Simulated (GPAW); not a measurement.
# An Ir chain with two Zn atoms in line: relaxation, then transmission at several levels, part 2 of 2

Aim: the conductance of an Ir chain with two Zn atoms in line after relaxation, and whether geometry, basis or functional moves it most.

GPAW 26.7.0; GPAW LCAO, PAW setups; relaxation of the junction within the symmetry of its start, lead ends held (the session's first sound run).

So far, transmission at the Fermi level (one spin): step 3 (double-zeta polarised basis, PBE, GPAW) 1.02; step 4 (single-zeta polarised basis, PBE, GPAW) 1.03; step 5 (GPAW, sz: basis = "sz(dzp)", PBE, GPAW) 1.02; step 6 (LDA in the dzp basis: xc = "LDA") 1.02; step 7 (without the relaxation: geometry = "as built", PBE, GPAW) 1.02.

### Step 9. The levels side by side (continued)

Ladder, by row:

```tsv
step	code	T at the Fermi level (sum over the listed spins)	conductance (G0)	r.m.s. T(E) from the first	wall time (s)	peak memory (GiB)	threads
dzp	GPAW	1.023	1.023	0	236.9	1.52	1
szp	GPAW	1.031	1.031	0.09689	138.3	1.45	1
sz	GPAW	1.023	1.023	0.0806	111.4	1.4	1
dzp-LDA	GPAW	1.025	1.025	0.006653	232	1.52	1
asbuilt	GPAW	1.022	1.022	0.0258	245.5	1.52	1
```

Transmission, zone mean, sum over the listed spins against energy, zero at the Fermi level:

```tsv
energy (eV)	dzp	szp	sz	dzp-LDA	asbuilt
-2.000	1.01	0.997	0.987	1.00	0.975
-1.800	0.999	0.991	0.980	0.997	0.970
-1.600	0.996	0.987	0.974	0.993	0.966
-1.400	0.991	0.985	0.973	0.988	0.959
-1.200	0.991	0.990	0.980	0.988	0.962
-1.000	0.995	0.997	0.989	0.994	0.973
-0.800	1.000	1.00	0.996	0.999	0.984
-0.600	1.00	1.01	1.00	1.00	0.994
-0.400	1.01	1.01	1.01	1.01	1.00
-0.200	1.02	1.02	1.02	1.02	1.01
0.000	1.02	1.03	1.02	1.02	1.02
0.200	1.03	1.04	1.03	1.03	1.03
0.400	1.03	1.05	1.04	1.03	1.03
0.600	1.03	1.06	1.06	1.03	1.03
0.800	1.04	1.09	1.08	1.04	1.03
1.000	1.05	1.12	1.12	1.05	1.04
1.200	1.07	1.18	1.16	1.07	1.04
1.400	1.09	1.25	1.23	1.08	1.05
1.525	1.09	1.31	1.28	1.08	1.04
1.550	1.09	1.32	1.29	1.08	1.04
1.600	1.09	1.34	1.31	1.08	1.03
1.675	1.08	1.36	1.33	1.07	1.02
1.700	1.08	1.37	1.32	1.06	1.02
1.800	1.03	1.33	1.26	1.01	0.983
2.000	0.840	0.812	0.789	0.841	0.868
```

### Step 10. Grid spacing 0.25, basis sz(dzp)

The real-space grid carries density and potential; a coarse one breaks translation symmetry along the lead and scatters electrons that should pass. A smaller basis is cheaper in every inversion.

This step: GPAW LCAO, PAW setups; Landauer transmission from Green's functions with principal layers (ASE), zero bias (GPAW 26.7.0).

run.py reads:

```python
import json
import numpy as np
from ase import Atoms
from ase.transport.calculators import TransportCalculator
from gpaw import GPAW, FermiDirac
from gpaw.lcao.tools import get_lcao_hamiltonian
from scipy.linalg import eigh

# The junction with lead layers at both ends, along the third cell vector
device = Atoms(
    ['Ir', 'Ir', 'Ir', 'Ir', 'Ir', 'Ir', 'Ir', 'Ir', 'Zn', 'Zn', 'Ir', 'Ir', 'Ir', 'Ir', 'Ir', 'Ir', 'Ir', 'Ir'],
    positions=[
        [4.50000, 4.50000, 1.15000],
        [4.50000, 4.50000, 3.45000],
        [4.50000, 4.50000, 5.75000],
        [4.50000, 4.50000, 8.05000],
        [4.50000, 4.50000, 10.35000],
        [4.50000, 4.50000, 12.65000],
        [4.50000, 4.50000, 14.95000],
        [4.50000, 4.50000, 17.25141],
        [4.50000, 4.50000, 19.73166],
        [4.50000, 4.50000, 22.16934],
        [4.50000, 4.50000, 24.64959],
        [4.50000, 4.50000, 26.95100],
        [4.50000, 4.50000, 29.25100],
        [4.50000, 4.50000, 31.55100],
        [4.50000, 4.50000, 33.85100],
        [4.50000, 4.50000, 36.15100],
        [4.50000, 4.50000, 38.45100],
        [4.50000, 4.50000, 40.75100]],
    cell=[[9.0, 0.0, 0.0], [0.0, 9.0, 0.0], [0.0, 0.0, 41.901]],
    pbc=True)

# One principal layer of the lead: the first 5 atoms of the device
lead = Atoms(
    ['Ir', 'Ir', 'Ir', 'Ir', 'Ir'],
    positions=[
        [4.50000, 4.50000, 1.15000],
        [4.50000, 4.50000, 3.45000],
        [4.50000, 4.50000, 5.75000],
        [4.50000, 4.50000, 8.05000],
        [4.50000, 4.50000, 10.35000]],
    cell=[[9.0, 0.0, 0.0], [0.0, 9.0, 0.0], [0.0, 0.0, 11.5]],
    pbc=True)

settings = dict(mode='lcao', basis='sz(dzp)', xc='PBE', h=0.25,
                occupations=FermiDirac(0.1), maxiter=250,
                mixer=dict(beta=0.1, nmaxold=8, weight=100.0),
                convergence=dict(density=0.0001))
energies = np.arange(-2, 2 + 1e-9, 0.025)
eta = 0.0001
n1, n2 = 1, 1
# k and -k transmit alike, so half of the mesh across the current serves
mesh = [(i, j) for i in range(n1) for j in range(n2) if (i, j) <= (-i % n1, -j % n2)]
weights = np.array([1 if (i, j) == (-i % n1, -j % n2) else 2 for i, j in mesh]) / (n1 * n2)

# [... helper functions left out ...]
fermi_lead = ground_state(lead, (1, 1, 10), 'lead.txt')
fermi_device = ground_state(device, (1, 1, 2), 'device.txt')
# [... loop over the mesh left out, but for ...]
        # Shift the lead onto the potential of the device's first layer
        shift = ((H[:, 0, 0] - H0[:, 0, 0]) / S0[0, 0]).real.mean()
# [...]
kT = 8.617333e-5 * 300
bias = [0.1, 0.2, 0.5, 1.0, 1.5, 2.0]
# [... integrals and printing left out ...]
```

Run with:

```console
$ OMP_NUM_THREADS=1 OPENBLAS_NUM_THREADS=1 python run.py
```

It took 69 s on 1 thread of Arm Neoverse V1, shared host; peak memory 0.85 GiB.

The run finished with changed settings (h = 0.25 and basis = "sz(dzp)"); it serves as a test.

The two runs compared:

```tsv
quantity	this run	sound run	difference
conductance (G₀)	1.0235	1.0231	3.8e-4
largest coupling past the next principal layer (eV)	1.474e-6	1.484e-6	-9.3e-9
largest misfit of the first principal layer (eV)	0.13848	0.19874	-0.0603
shift that aligns the lead (eV)	-0.019226	-0.0030319	-0.0162
basis functions of the junction	210	474	-264
basis functions of a principal layer	60	135	-75
transmission at the Fermi level (one spin)	1.0234	1.0232	2.2e-4
```

The two runs differ clearly in the largest misfit of the first principal layer: 0.138 eV against 0.199 eV.

### Step 11. Outcome

* conductance: 1.02 G₀
* transmission at the Fermi level, mean of the spins: 1.02

**Reading.** In the dzp basis the junction conducts 1.02 G₀ at 300 K, with T = 1.02 a spin at the Fermi level; the sz basis reaches that conductance within 10 %. Relaxation moved atoms by up to 0.081 Å and took the conductance from 1.02 to 1.02 G₀, as a ratio about as much as the step from dzp to the minimal basis. At the Fermi level the three most open eigenchannels pass 1.00, 0.013 and 0.013. Measured against the first run (dzp), the nearest curve is that of dzp-LDA (r.m.s. 0.0067) and the farthest that of szp (0.097). Over the compared runs wall time goes from 111 s (sz) to 245 s (asbuilt), on a shared host. The leads kept an estimated spacing and the cell its length, so the junction may be under some tension or compression. The geometry comes from the orbital basis, which tends to overbind, and kept the symmetry of the start, so a structure of lower symmetry may lie lower. The run had no spin polarisation, so a magnetic state, which chains and small molecules with open shells often have, wasn't tested. Spin-orbit coupling is left out, which matters for the heavy atoms here. An evenly spaced straight chain is an idealisation: free chains tend to dimerise, zigzag or, where a band edge lies near the Fermi level, turn magnetic. The currents use the zero-bias T(E) throughout, which holds only while the bias is small against the distance to the nearest feature. The thermopower isn't quoted: it samples T(E) farther from the Fermi level than the conductance does, and the energy grid wasn't tested for it.

[Logs are printed without paths, hosts, clocks, repeated set-up lines and the standing remarks that a program may print on its own settings, such as how far it seeks lower states.]

[Hosts, paths, dates, database ids (printed as entryN), source tags and the programs' standing remarks are cut or masked in the printed files.]
